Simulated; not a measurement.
**(AlAs)2(InP)1 [001] superlattice, started as zinc blende: phonon inputs changed**

Wanted: the effect of changed and faulty phonon settings on (AlAs)2(InP)1 [001] superlattice, started as zinc blende.

Method: DFT PBE, scalar-relativistic, plane waves, PAW.

The structure was built from a prototype and need not be the compound's stable phase.

In doubt: the program warns that the response may not be converged on this k-mesh, which bears on the force constants and all frequencies.

## (1) The starting structure

Symmetry: Imm2, No. 44, orthorhombic system. The conventional cell has a = 4.088 Å, b = 4.106 Å, c = 17.431 Å, α = 90.00°, β = 90.00°, γ = 90.00°. Nearest to Al lie 2 P at 2.42 Å and 2 As at 2.49 Å. Nearest to Al lie 4 As at 2.48 to 2.49 Å. As has 4 Al at 2.49 Å nearest. Nearest to As lie 2 Al at 2.48 Å and 2 In at 2.63 Å. Nearest to In lie 2 P at 2.57 Å and 2 As at 2.63 Å. Nearest to P lie 2 Al at 2.42 Å and 2 In at 2.57 Å. Farther neighbours are not listed.

## (2) Linear response at the zone centre

The cell comes from relaxations at this level that are not shown. The zone centre is the only wavevector solved here; it holds the modes that light can see, as far as symmetry allows. The response to a homogeneous field gives the Born charges and the dielectric tensor, and its change with displacement the Raman tensors.

Contents of input.yaml:

```yaml
crystal:
  lattice:
    - [2.903627147, 2.903627147, 0.0]
    - [-2.8903346805, 2.8903346805, 0.0]
    - [2.8969809138, 0.0066462333, 8.7153091285]
  atoms:
    - { symbol: Al, position: [-0.0002157316, 0.0002157316, 0.0004314631] }
    - { symbol: Al, position: [0.3374084069, 0.6625915931, 0.3251831862] }
    - { symbol: As, position: [0.4188715887, 0.0811284113, 0.1622568227] }
    - { symbol: As, position: [0.7576359328, 0.7423640672, 0.4847281344] }
    - { symbol: In, position: [0.662524051, 0.337475949, 0.6749518979] }
    - { symbol: P, position: [0.0737757521, 0.4262242479, 0.8524484959] }
kpoints:
  mp_grid: { grid: [8, 8, 8] }
hamiltonian:
  xc: pbe
scf:
  occupations: { method: fixed }
output:
  eigenvalues: true
phonons:
  method: dfpt
  dielectric: true
  rigid_motions: translations
  raman: true
```

The run is started by

```
$ dft run input.yaml --threads 4 --pin off --max-ram 14336MiB --backend cpu --events-out ev --progress --plain --runs-dir out
```

Numbers of over 12 decimals in the logs are rounded to 6 here.

The log of the run:

```text
Warning: crystal.symmetry: narrowed to the stabiliser of the run's FFT grids — unitary ops 4 → 1. A phonons.method: dfpt run fills in the rows of the dynamical matrix that it does not solve by its symmetry operations, which is exact only for operations that map its FFT grids onto themselves: filled in by any other, the frequencies could depend on the order in which like atoms are typed, or, by more than the grids' own error, on where the crystal sits among the grids' points. Excluded: 3 operations. The run can therefore solve more perturbations, solve them on more k-points, or both, and cost more. [rest of the remark cut]
Engine: dft, aarch64-unknown-linux-gnu
Pseudopotentials: kind: paw
Pseudopotential: Al, paw, valence charge 3, recommended cutoff 420 eV (normal), Al.paw
Pseudopotential: As, paw, valence charge 15, recommended cutoff 420 eV (normal), As.paw
Pseudopotential: In, paw, valence charge 13, recommended cutoff 420 eV (normal), In.paw
Pseudopotential: P, paw, valence charge 5, recommended cutoff 420 eV (normal), P.paw
Functional definition: PBE
  parameter kappa = 0.804
  parameter beta = 0.066725
  exchange = pbe_x(kappa = kappa, mu = beta*pi^2/3)
  correlation = pbe_c(beta = beta)
Crystal: 6 atoms, lattice volume = 146.286 Å³
Basis set: ecut = 420 eV, 2861 PW (Γ), exchange–correlation on 60×60×128 points (8 copies of the dense FFT grid, shifted against one another)
Bands: 33, of which v1, the nominal top of the filled ones, is band 27 counted from 1 (26 counted from 0)
Symmetry: 4 space group operations
k-points: 260 of 512 (irreducible under 1 space group operation, time reversal used)
Non-local potential: Al, projectors of the file, l = 0: 2, l = 1: 2, l = 2: 1
Non-local potential: As, projectors of the file, l = 0: 2, l = 1: 2, l = 2: 3, l = 3: 1
Non-local potential: In, projectors of the file, l = 0: 2, l = 1: 2, l = 2: 2, l = 3: 2
Non-local potential: P, projectors of the file, l = 0: 2, l = 1: 2, l = 2: 2
PAW form: soft (Blöchl's): semilocal exchange-correlation on the pseudo side does not see the compensation charge
PAW one-centre angular grid: Al, 110 points (default); XC on 64 Gauss nodes
PAW one-centre angular grid: As, 590 points (default); XC on 64 Gauss nodes
PAW one-centre angular grid: In, 590 points (default); XC on 64 Gauss nodes
PAW one-centre angular grid: P, 110 points (default); XC on 64 Gauss nodes
Initial density: superposition of atomic densities (neutral atoms: chi_scale 0, normalization atom), corrected by the library's trained network
Initial wavefunctions: pseudopotential atomic-orbital guess
Functional: x = pbe(κ = 0.804, μ = 0.219515), c = pbe(β = 0.066725)
SCF iter   1: F=—  HF=-17143.293536 eV  |F-HF|=—  |Δ(HF+E_count)|=         —  Δρ=1.75e-3  dr2=8.64e-3  ethr=1.77e-3  ⟨swp⟩=5.5  Hψ=32558  notcnv=0  defer=939
preconditioner: auto → Resta (q_TF=auto, 2.311 Å⁻¹)  ε∞=3.7  [insulator: Δε(μ)=1.119 eV  Ē_g=10.880 eV  n_scr=34 (ndim 8)  ℏωp=17.9 eV  f_vac=0.013  ε∞_Penn≈3.7]
SCF iter   2: F=—  HF=-17143.287731 eV  |F-HF|=—  |Δ(HF+E_count)|=   5.80e-3  Δρ=9.43e-4  dr2=2.17e-3  ethr=1.60e-5  ⟨swp⟩=3.0  Hψ=17191  notcnv=0  defer=1040
SCF iter   3: F=—  HF=-17143.287491 eV  |F-HF|=—  |Δ(HF+E_count)|=   2.40e-4  Δρ=3.49e-4  dr2=2.83e-4  ethr=4.01e-6  ⟨swp⟩=2.0  Hψ=13097  notcnv=0  defer=1040
SCF iter   4: F=—  HF=-17143.287491 eV  |F-HF|=—  |Δ(HF+E_count)|=   7.51e-7  Δρ=1.34e-4  dr2=3.62e-5  ethr=5.24e-7  ⟨swp⟩=2.0  Hψ=12555  notcnv=0  defer=1035
SCF iter   5: F=—  HF=-17143.287518 eV  |F-HF|=—  |Δ(HF+E_count)|=   2.76e-5  Δρ=4.13e-5  dr2=4.32e-6  ethr=6.71e-8  ⟨swp⟩=2.0  Hψ=15171  notcnv=0  defer=971
SCF iter   6: F=—  HF=-17143.287523 eV  |F-HF|=—  |Δ(HF+E_count)|=   4.51e-6  Δρ=1.90e-5  dr2=7.16e-7  ethr=8.00e-9  ⟨swp⟩=2.0  Hψ=15243  notcnv=0  defer=961
SCF iter   7: F=—  HF=-17143.287523 eV  |F-HF|=—  |Δ(HF+E_count)|=   6.39e-7  Δρ=4.59e-6  dr2=4.79e-8  ethr=1.33e-9  ⟨swp⟩=2.1  Hψ=15227  notcnv=0  defer=962
SCF iter   8: F=—  HF=-17143.287523 eV  |F-HF|=—  |Δ(HF+E_count)|=   7.93e-8  Δρ=1.36e-6  dr2=3.43e-9  ethr=8.87e-11  ⟨swp⟩=3.0  Hψ=15173  notcnv=0  defer=963
SCF iter   9: F=—  HF=-17143.287523 eV  |F-HF|=—  |Δ(HF+E_count)|=   4.67e-9  Δρ=4.77e-7  dr2=6.98e-10  ethr=6.36e-12  ⟨swp⟩=2.1  Hψ=14630  notcnv=0  defer=963
SCF iter  10: F=-17143.287523 eV  HF=-17143.287523 eV  |F-HF|=9.46e-11  |Δ(HF+E_count)|=  6.29e-10  Δρ=1.78e-7  dr2=7.65e-11  ethr=1.00e-12  ⟨swp⟩=15.6  Hψ=70571  notcnv=0
SCF 1 converged in 10 iterations: F = -17143.287523 eV  dr2 = 7.65e-11
  greatest PAW one-centre occupation: 0.999 electrons in one spin orbital (limit 2), on the As atom at site 3 (counted from 0), in its partial waves of l = 2
NSCF: frozen V_eff on 4 k-points
DFPT response loops at Γ: preconditioner auto → Resta (q_TF=auto, 2.311 Å⁻¹)  ε∞=7.3 (no band partly filled); β = 1.00, the filter's whole step (`scf.mixing.beta` (0.50) is not read by the response loops at its default; to damp them type it under 1.00, their step now; it binds the ground state too); Broyden in place of MSR1
── the response to a field inside a basis, on 10×10×8 k-points: an SCF that follows is theirs, and a resumed run solves both again ──
Bands: 28, of which v1, the nominal top of the filled ones, is band 27 counted from 1 (26 counted from 0)
k-points: 400
Initial density: handed on by an earlier stage of this run
Initial wavefunctions: pseudopotential atomic-orbital guess (no wavefunctions were taken with the density)
Eigensolver: Dense (400 Hₖ)
SCF iter   1: F=—  HF=-17143.236042 eV  |F-HF|=—  |Δ(HF+E_count)|=         —  Δρ=1.74e-4  dr2=2.37e-5  ethr=1.00e-1
preconditioner: auto → Resta (q_TF=auto, 2.311 Å⁻¹)  ε∞=4.4  [insulator: Δε(μ)=1.180 eV  Ē_g=9.707 eV  n_scr=34 (ndim 8)  ℏωp=17.9 eV  f_vac=0.010  ε∞_Penn≈4.4]
SCF iter   2: F=—  HF=-17143.236056 eV  |F-HF|=—  |Δ(HF+E_count)|=   1.37e-5  Δρ=9.90e-5  dr2=7.80e-6  ethr=4.39e-8
SCF iter   3: F=—  HF=-17143.236064 eV  |F-HF|=—  |Δ(HF+E_count)|=   7.83e-6  Δρ=1.96e-5  dr2=6.40e-7  ethr=1.44e-8
SCF iter   4: F=—  HF=-17143.236064 eV  |F-HF|=—  |Δ(HF+E_count)|=   2.10e-7  Δρ=6.17e-6  dr2=7.14e-8  ethr=1.18e-9
SCF iter   5: F=—  HF=-17143.236064 eV  |F-HF|=—  |Δ(HF+E_count)|=   9.08e-8  Δρ=1.88e-6  dr2=7.83e-9  ethr=1.32e-10
SCF iter   6: F=—  HF=-17143.236064 eV  |F-HF|=—  |Δ(HF+E_count)|=   9.75e-9  Δρ=5.37e-7  dr2=7.31e-10  ethr=1.45e-11
SCF iter   7: F=-17143.236064 eV  HF=-17143.236064 eV  |F-HF|=6.91e-11  |Δ(HF+E_count)|=  5.93e-10  Δρ=1.67e-7  dr2=7.29e-11  ethr=1.35e-12
SCF 1 converged in 7 iterations: F = -17143.236064 eV  dr2 = 7.29e-11
DFPT response loops at Γ: preconditioner auto → Resta (q_TF=auto, 2.311 Å⁻¹)  ε∞=7.1 (no band partly filled); β = 1.00, the filter's whole step (`scf.mixing.beta` (0.50) is not read by the response loops at its default; to damp them type it under 1.00, their step now; it binds the ground state too); Broyden in place of MSR1
DFPT response loops at Γ: mixed as the last ones told, above
WARN: field response: ε∞ stands inside a basis, on 10×10×8 points; the force constants stand on the 8×8×8 k-mesh, whose period is 9.01 times the interband length at k = (0.0000, 0.0000, 0.0000), direct gap 1.127 eV, under 14: take them and everything formed from them as unconverged, and compare with a denser kpoints.mp_grid
SCF converged after 10 iterations
Free energy (F): -17143.287523 eV
Harris-Foulkes:  -17143.287523 eV  (|F-HF|=9.46e-11)
Internal energy: -17143.287523 eV  (E = F + TS)
E sigma→0 (E₀):  -17143.287523 eV
Fermi energy:    6.323257 eV
--- Per-component energies (eV) ---
  E_band       = -604.114255
  E_kinetic    = 564.052857
  E_local      = -6065.201546  (includes V_loc(G=0)·N_el)
  E_nonlocal   = -919.082466
  E_hartree    = 3023.883759
  E_xc         = -513.525829
  E_vxc        = -375.031086  (∫ρ·V_xc dr)
  E_paw        = -9330.865587  (= ΣΔE_a)
  E_vpaw       = 143.380520  (= ΣTr[D̂ρ^β])
  E_aug_tail   = 0.000043  (compensation charges beyond the density's cutoff)
  E_ewald      = -3902.548753
  E_smearing   = -0.000000  (= −TS)
  E_closure    = 0.000000  (closes the sum)
  Σ components = -17143.287523   (vs F -17143.287523, Δ=0.00e0)
--- Band table (eV; the first three rows and the last of 260) ---
  k-point 0: bands = [... 23 lower, 4.6695, 6.0403, 6.1781, 6.3233, 7.4506, 7.9752, 8.4509, 8.9630, ... 2 higher]
  k-point 1: bands = [... 23 lower, 4.7322, 5.7783, 6.1150, 6.2680, 7.6987, 7.9527, 8.5032, 8.8908, ... 2 higher]
  k-point 2: bands = [... 23 lower, 4.8823, 5.2579, 5.9438, 6.1244, 7.8245, 8.2585, 8.5443, 8.9227, ... 2 higher]
  k-point 259: bands = [... 23 lower, 3.5674, 3.6230, 4.0846, 4.0882, 7.7623, 8.3087, 9.3545, 9.4602, ... 2 higher]
--- Phonons (Γ-DFPT): 18 representative perturbations + reference, on 260 of 512 k-points (Σ response iterations 61) ---
  ASR residual: 7.298e-5 → 0.000e0 eV/Å²; symmetrization residual: 1.523e-5 eV/Å²
  The last average, over the group as it would stand without the narrowing to the FFT grids, took up to 9.093e-6 eV/Å² of the zone centre's force constants
  ASR residual per site (eV/Å²): 2.63e-5 3.63e-5 7.30e-5 4.70e-5 3.72e-5 5.88e-5
  Γ frequencies (cm⁻¹): 0.00 0.00 0.00 68.98 71.67 91.68 110.22 150.88 196.12 208.58 273.71 290.96 320.92 321.57 338.51 352.08 387.17 389.16
  ε∞ (high-frequency dielectric tensor):
       10.212680    -0.093696     0.000000
       -0.093696    10.212680     0.000000
        0.000000     0.000000    10.235789
  ε⁰ (static dielectric tensor: ions relaxed, cell fixed):
       12.747038    -0.153467     0.000000
       -0.153467    12.747038     0.000000
        0.000000     0.000000    12.626005
  ε⁰ − ε∞ (ionic part):
        2.534359    -0.059771    -0.000000
       -0.059771     2.534359    -0.000000
       -0.000000    -0.000000     2.390216
  softest optical mode at Γ: 68.98 cm⁻¹; the repairs (sum rule, projections) moved no ω² at Γ by more than (2.31 cm⁻¹)²
  Born effective charges Z* (e; rows j = field, columns β = displacement):
    site 0:
         2.30353   -0.07712   -0.00000
        -0.07712    2.30353   -0.00000
        -0.00000   -0.00000    2.18855
    site 1:
         2.14214    0.12982   -0.00000
         0.12982    2.14214   -0.00000
        -0.00000   -0.00000    2.11363
    site 2:
        -2.22895   -0.03119    0.00000
        -0.03119   -2.22895    0.00000
         0.00000    0.00000   -2.18402
    site 3:
        -2.14537   -0.11927    0.00000
        -0.11927   -2.14537    0.00000
         0.00000    0.00000   -2.25026
    site 4:
         2.45292   -0.02732    0.00000
        -0.02732    2.45292    0.00000
         0.00000    0.00000    2.58728
    site 5:
        -2.52428    0.12508   -0.00000
         0.12508   -2.52428   -0.00000
        -0.00000   -0.00000   -2.45518
  Z* charge neutrality: 9.444e-3 e pre-enforcement
  solved inside a basis spanned on kpoints, on 10×10×8 k-points transformed towards the longest dipole: ε∞ is read to err by 4.7e-2, Z* by 1.9e-2 e (field_mesh: kpoints solves on kpoints); Z* is corrected for what the basis lacks
  Raman tensors (in the event stream and the table raman_tensors.tsv): an entry may err by 1.6e0 Å², one of the second-order susceptibility by 9.0e0 pm/V (basis, points and sum rule); their sum over the sites missed zero by 7.249e-4 Å² ahead of its enforcement
  optical modes at Γ without the LO–TO term, one row a degenerate level:
      ω (cm⁻¹)  modes    IR ((D/Å)²/amu)  static Raman (Å⁴/amu)  depolarisation
         68.98      1             0.0990                14.4937           0.750
         71.67      1             0.0669                22.0777           0.750
         91.68      1             0.0069                 5.8047           0.750
        110.22      1             0.0063                31.7931           0.750
        150.88      1             0.3933                57.4464           0.222
        196.12      1             0.5587               347.1973           0.086
        208.58      1             1.7549               106.7220           0.750
        273.71      1             1.6396                48.9013           0.394
        290.96      1             1.6249                57.7330           0.750
        320.92      1             0.7916               160.0476           0.750
        321.57      1             3.9251               287.5278           0.750
        338.51      1            14.7837               357.4063           0.750
        352.08      1            11.3204               244.2309           0.558
        387.17      1            11.7390                27.3103           0.750
        389.16      1             2.8664               393.1055           0.033
  optical modes at Γ + LO–TO along q̂ = [1.0000, 0.0000, 0.0000]:
      ω (cm⁻¹)  modes    IR ((D/Å)²/amu)  static Raman (Å⁴/amu)  depolarisation
         69.35      1             0.0848                13.6994           0.750
         71.98      1             0.0522                19.2667           0.750
         91.70      1             0.0058                 6.1164           0.750
        110.24      1             0.0052                31.4073           0.750
        150.88      1             0.3933                57.4464           0.222
        196.12      1             0.5587               347.1973           0.086
        210.86      1             1.4672               123.4898           0.750
        273.71      1             1.6396                48.9013           0.394
        292.17      1             0.9709                52.7791           0.750
        321.01      1             1.0474               168.6657           0.750
        323.86      1             3.1709               273.4684           0.750
        352.08      1            11.3204               244.2309           0.558
        352.21      1            14.1224               671.7040           0.750
        389.16      1             2.8664               393.1055           0.033
        402.47      1            13.8714               404.7280           0.750
  optical modes at Γ + LO–TO along q̂ = [0.0000, 1.0000, 0.0000]:
      ω (cm⁻¹)  modes    IR ((D/Å)²/amu)  static Raman (Å⁴/amu)  depolarisation
         69.35      1             0.0848                13.6994           0.750
         71.98      1             0.0522                19.2667           0.750
         91.70      1             0.0058                 6.1164           0.750
        110.24      1             0.0052                31.4073           0.750
        150.88      1             0.3933                57.4464           0.222
        196.12      1             0.5587               347.1973           0.086
        210.86      1             1.4672               123.4898           0.750
        273.71      1             1.6396                48.9013           0.394
        292.17      1             0.9709                52.7791           0.750
        321.01      1             1.0474               168.6657           0.750
        323.86      1             3.1709               273.4684           0.750
        352.08      1            11.3204               244.2309           0.558
        352.21      1            14.1224               671.7040           0.750
        389.16      1             2.8664               393.1055           0.033
        402.47      1            13.8714               404.7280           0.750
  optical modes at Γ + LO–TO along q̂ = [0.0000, 0.0000, 1.0000]:
      ω (cm⁻¹)  modes    IR ((D/Å)²/amu)  static Raman (Å⁴/amu)  depolarisation
         68.98      1             0.0990                14.4937           0.750
         71.67      1             0.0669                22.0777           0.750
         91.68      1             0.0069                 5.8047           0.750
        110.22      1             0.0063                31.7931           0.750
        152.31      1             0.2361                59.9626           0.306
        197.73      1             0.3523               380.3463           0.109
        208.58      1             1.7549               106.7220           0.750
        276.82      1             0.8718                64.2017           0.579
        290.96      1             1.6249                57.7330           0.750
        320.92      1             0.7916               160.0476           0.750
        321.57      1             3.9251               287.5278           0.750
        338.51      1            14.7837               357.4063           0.750
        370.19      1             6.1237               390.2598           0.749
        387.17      1            11.7390                27.3103           0.750
        399.36      1             9.1945               894.2196           0.249
```

Elapsed: 70 min, on 4 threads of Arm Neoverse V1, shared host; peak memory 7 GiB; 4.5 h of CPU time.

This step gave:

```
gap on the k-mesh                                       : 1.127 eV
volume per atom                                         : 24.38 Å³
sum-rule residual before enforcement                    : 7.30e-5 eV/Å²
miss of the charge sum rule                             : 0.009444 e
estimated error of the dielectric tensor                : 0.04738
estimated error of the Born charges                     : 0.01896 e
point group                                             : mm2
highest optical mode at the zone centre (no LO-TO term) : 389.2 cm⁻¹
lowest optical zone-centre mode                         : 68.98 cm⁻¹
mean high-frequency dielectric constant                 : 10.22
largest Born charge (third of the trace)                : -2.501 e
mean static dielectric constant                         : 12.71
top of the zone-centre spectrum with the field          : 402.5 cm⁻¹
```

(Continued in part 2 of 2.)

[Logs are printed without paths, hosts, clocks, repeated set-up lines and the standing remarks that a program may print on its own settings, such as how far it seeks lower states.]

[Hosts, paths, dates, database ids (printed as entryN), source tags and the programs' standing remarks are cut or masked in the printed files.]
